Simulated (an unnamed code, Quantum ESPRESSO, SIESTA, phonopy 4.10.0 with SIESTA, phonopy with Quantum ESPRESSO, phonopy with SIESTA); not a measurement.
# SbP (Pm-3m): converging finite-displacement phonons, part 2 of 2

Aim: how the phonons of SbP (Pm-3m) from displaced cells move with one setting.

Quantum ESPRESSO 7.5; DFT LDA, plane waves, GBRV ultrasoft pseudopotentials (first level; the others are named where they enter).

So far, highest optical zone-centre mode (no LO-TO term) (cm⁻¹): step 5 (force constants by phonopy, Quantum ESPRESSO LDA (own cell)) -63.6; step 10 (force constants by phonopy, shift 0.001 Å) 177; step 13 (from forces to phonons, shift 0.005 Å) 177; step 16 (from forces to phonons, shift 0.05 Å) 177; step 19 (force constants by phonopy, shift 0.1 Å) 178.

The structure was built from a prototype and need not be the compound's stable phase.

## Step 21: Forces on displaced atoms, shift 0.2 Å

forces.py reads:

```python
import os
import numpy as np
from ase.io import read, write
from ase.units import Rydberg
from ase.calculators.siesta import Siesta
from ase.calculators.siesta.parameters import Species
from glob import glob

def calculator(label):
    return Siesta(label='siesta', directory=label, command='mpirun -n 4 siesta < PREFIX.fdf > PREFIX.out', xc='PW92', basis_set='DZ',
                  energy_shift=0.005 * Rydberg, mesh_cutoff=800 * Rydberg, spin='non-polarized', pseudo_path=os.path.abspath('pseudo'), symlink_pseudos=True,
                  species=[Species(symbol=e, basis_set='DZ', pseudopotential=e + '.psml') for e in ['Sb', 'P']],
                  fdf_arguments={'kgrid.MonkhorstPack': ['12 0 0 0.0', '0 12 0 0.0', '0 0 12 0.0'], 'SCF.DM.Tolerance': 1e-6, 'MaxSCFIterations': 200, 'SCF.MustConverge': True,
                                 'ElectronicTemperature': '0.1 eV', 'SCF.Mixer.Weight': 0.2, 'SCF.Mixer.History': 8, 'Diag.ParallelOverK': True,
                                 'Grid.CellSampling': ['0.5 0.5 0.0', '0.5 0.0 0.5', '0.0 0.5 0.5']})

forces = []
for name in sorted(glob('POSCAR-*')):
    atoms = read(name, format='vasp')
    atoms.calc = calculator(name.replace('POSCAR', 'disp'))
    forces.append(atoms.get_forces())
    print(name, 'energy', round(atoms.get_potential_energy(), 6), 'eV  largest force', round(float(abs(forces[-1]).max()), 5), 'eV/A', flush=True)
np.save('forces.npy', np.array(forces))
```

POSCAR reads:

```
Sb P 
 1.0000000000000000
     3.3946070999999995    0.0000000000000000    0.0000000000000000
     0.0000000000000000    3.3946070999999995    0.0000000000000000
     0.0000000000000000    0.0000000000000000    3.3946070999999995
 Sb  P  
   1   1
Direct
  0.0000000000000000  0.0000000000000000  0.0000000000000000
  0.5000000000000000  0.5000000000000000  0.5000000000000000
```

displace.py reads:

```python
import phonopy
from phonopy.interface.calculator import read_crystal_structure, write_supercells_with_displacements

cell, info = read_crystal_structure('POSCAR', interface_mode='vasp')
ph = phonopy.Phonopy(cell, supercell_matrix=[1, 1, 1], primitive_matrix='P')
ph.generate_displacements(distance=0.2)
write_supercells_with_displacements('vasp', ph.supercell, ph.supercells_with_displacements)
ph.save('phonopy_disp.yaml')
print(len(ph.supercells_with_displacements), 'displaced supercells of', len(ph.supercell), 'atoms')
```

Run with:

```sh
$ python displace.py
$ python forces.py
```

The largest force component is 0.57 eV/Å.

## Step 22: Force constants by phonopy, shift 0.2 Å

phonons.py reads:

```python
import numpy as np
import phonopy

ph = phonopy.load('phonopy_disp.yaml', produce_fc=False, is_nac=False)
f = np.load('forces.npy')
ph.forces = f - f.mean(axis=1, keepdims=True)
ph.produce_force_constants()
ph.symmetrize_force_constants()
ph.run_qpoints([[0, 0, 0]])
print('THz', np.round(ph.qpoints.frequencies[0], 3))
ph.set_irreps([0, 0, 0], degeneracy_tolerance=0.05)
ph.show_irreps()
```

Run with:

```sh
$ python phonons.py
```

The highest optical mode goes from 64i cm⁻¹ in the first run to 177 cm⁻¹ in the same cell. The imaginary modes of the first level are gone.

## Step 23: Side by side: Quantum ESPRESSO LDA GBRV ultrasoft 40 (own cell) and SIESTA LDA DZ, shift 0.2 A

Numbers from this step:

```
root-mean-square difference : 240.9 cm⁻¹
largest difference          : 240.9 cm⁻¹
```

Optical modes, paired by symmetry label. Frequencies side by side, by row:

| q (reciprocal lattice) | mode | Quantum ESPRESSO LDA GBRV ultrasoft 40 (own cell) (cm⁻¹) | SIESTA LDA DZ, shift 0.2 A (cm⁻¹) |
| --- | --- | --- | --- |
| 0 0 0 | 1 | -63.59 | 177.3 |
| 0 0 0 | 2 | -63.59 | 177.3 |
| 0 0 0 | 3 | -63.59 | 177.3 |

The largest difference on the solved modes is 240.9 cm⁻¹, 379 % of the first level's largest frequency in size, on a mode that goes from 64i to 177 cm⁻¹.

## Step 24: All levels side by side

Results are set side by side.

Optical modes at the zone centre, no LO-TO term. Levels:

| level | volume (Å³/atom) | highest (cm⁻¹) | median (cm⁻¹) | lowest optical (cm⁻¹) | imaginary modes |
| --- | --- | --- | --- | --- | --- |
| Quantum ESPRESSO LDA GBRV ultrasoft 40 (own cell) | 19.56 | -63.6 | -63.6 | -63.6 | 3 |
| SIESTA LDA DZ, shift 0.02 A | 19.56 | 176.5 | 176.5 | 176.5 | 0 |
| SIESTA LDA DZ, shift 0.001 A | 19.56 | 176.6 | 176.6 | 176.6 | 0 |
| SIESTA LDA DZ, shift 0.005 A | 19.56 | 176.8 | 176.8 | 176.8 | 0 |
| SIESTA LDA DZ, shift 0.05 A | 19.56 | 177.2 | 177.2 | 177.2 | 0 |
| SIESTA LDA DZ, shift 0.1 A | 19.56 | 178.2 | 178.2 | 178.2 | 0 |
| SIESTA LDA DZ, shift 0.2 A | 19.56 | 177.3 | 177.3 | 177.3 | 0 |

The highest mode spans -63.6 to 178.2 cm⁻¹ over the rows.

## Step 25: Summary of results

| Item | Value |
| --- | --- |
| space group after relaxation | Pm-3m |
| highest and lowest optical mode, Quantum ESPRESSO LDA GBRV ultrasoft 40 (own cell) | -64 and -64 cm⁻¹ |
| highest and lowest optical mode, SIESTA LDA DZ, shift 0.02 A | 176 and 176 cm⁻¹ |
| highest and lowest optical mode, SIESTA LDA DZ, shift 0.001 A | 177 and 177 cm⁻¹ |
| highest and lowest optical mode, SIESTA LDA DZ, shift 0.005 A | 177 and 177 cm⁻¹ |
| highest and lowest optical mode, SIESTA LDA DZ, shift 0.05 A | 177 and 177 cm⁻¹ |
| highest and lowest optical mode, SIESTA LDA DZ, shift 0.1 A | 178 and 178 cm⁻¹ |
| highest and lowest optical mode, SIESTA LDA DZ, shift 0.2 A | 177 and 177 cm⁻¹ |
| highest optical zone-centre mode (no LO-TO term) (first level) | -63.6 cm⁻¹ |

**Reading.** Beside shift 0.02 A, shift 0.001 A, shift 0.005 A, shift 0.05 A and shift 0.2 A hold all modes within the tolerance of 1 cm⁻¹, while shift 0.1 A moves one by 1.7 cm⁻¹. Against the plane-wave reference shift 0.02 A misses by 378 % of its largest frequency in size (root mean square), an offset that the series doesn't resolve (program, basis, potentials). With Quantum ESPRESSO LDA the optical modes of SbP at the zone centre lie at 64i cm⁻¹, so the structure is a saddle point at this level. Only Quantum ESPRESSO LDA GBRV ultrasoft 40 (own cell) has imaginary modes at the zone centre. All members share one cell. Only the limit of small shifts gives harmonic frequencies; anharmonic terms grow as the square of the shift, soonest in soft modes. Linewidths and thermal expansion are left out. Spin-orbit coupling is left out, which can matter for the heavy elements here. The functional closes or nearly closes the gap here, so the crystal was run with smearing as for a metal, whatever it is in nature. The unnamed code's run uses PAW files made for PBE under another functional. The structure is a hypothetical one, built on a prototype. The electrons are smeared by 0.1 eV in the forces, which acts like an electron temperature; in a metal or semimetal, modes can move by several per cent with it and with the k mesh.

[Host names and launcher messages were left out of these logs when they were recorded.]

[Logs are printed without paths, hosts, clocks, repeated set-up lines and the standing remarks that a program may print on its own settings, such as how far it seeks lower states.]

[Hosts, paths, dates, database ids (printed as entryN), source tags and the programs' standing remarks are cut or masked in the printed files.]
